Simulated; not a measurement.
## alpha-Al2Se3 ferroelectric layer bilayer, AA: dipole of the cell against applied field, fitted and tested on a withheld row

System: alpha-Al2Se3 ferroelectric layer bilayer, AA, 6 Se and 4 Al in the cell. Cell as run: a = 3.736, b = 3.736, c = 34.317 Å, angles 90.0, 90.0, 120.0°, 10 atoms. From the study “Alpha-Al2Se3 ferroelectric layer bilayer (AA) in a perpendicular field”.

Method: plane-wave DFT, PBE-D4, built-in PAW; response to a field along the normal, atoms held. The program's warnings: vacuum below Fermi and xc potential rough in thin density. Semilocal functionals give gaps that are too small, and excitons are not included. The field series itself is without spin-orbit coupling.

Results; the value marked ? is withheld:

| applied field (V/Å) | dipole of the cell (e·Å) |
| --- | --- |
| -0.25 | -0.5067 |
| -0.03 | -0.2501 |
| 0 | -0.2141 |
| 0.03 | -0.1781 |
| 0.15 | ? |
| 0.25 | 0.0882 |

What dipole of the cell should the row at applied field = 0.15 V/Å hold? Fit a suitable law to the other rows.

**Law.** In a weak field the induced dipole is proportional to the field, so the points should lie on a straight line whose intercept is the permanent dipole. In symbols, p = c0 + c1 F, with dipole of the cell in e·Å.

**Fit.** Least squares on 5 rows: the means are 0 for F and -0.21216 for the value; the sums about the means are Sxx = 0.1268 and Sxy = 0.150885. So c1 = Sxy/Sxx = 1.18994 and c0 = -0.21216 − c1 × 0 = -0.21216.

| applied field (V/Å) | computed | fit | computed − fit |
| --- | --- | --- | --- |
| -0.25 | -0.5067 | -0.50965 | 0.00294 |
| -0.03 | -0.2501 | -0.24786 | -0.00224 |
| 0 | -0.2141 | -0.21216 | -0.00194 |
| 0.03 | -0.1781 | -0.17646 | -0.00164 |
| 0.25 | 0.0882 | 0.08533 | 0.00287 |

The slope, 1.19 e Å²/V, is the response of the cell; times 14.40 eV Å it is a polarisability volume α of 17.1 Å³. Over the cell's area of 12.09 Å², 4πα/A = 17.8 Å, which in a slab model is d (1 − 1/ε).

**Prediction.** At applied field = 0.15 V/Å the law predicts -0.03367 e·Å. The computed value is -0.0332 e·Å, 0.00047 above the prediction. The row lies between fitted rows, so this is an interpolation. The miss is smaller than the rms residual of the fit, 0.00238.

Measured cost of this study's runs, whether or not they are used above (PBE-D4, Al2Se3, 10 atoms, k-mesh 12×12×1, cutoff 420 eV), all on 4 threads of Intel Xeon Platinum 8375C at 2.90GHz (Ice Lake), shared host:

| run | runs | wall time |
| --- | --- | --- |
| SCF, bands and DOS | 2 | 47 to 48 s each |
| SCF and bands | 4 | 28 to 30 s each |

[Hosts, paths, dates, database ids (printed as entryN), source tags and the programs' standing remarks are cut or masked in the printed files.]

[Maps of the electrostatic potential energy from the program leave out the sawtooth potential of an applied field or a dipole correction, so their vacuum need not be flat; planar profiles and work functions include it.]
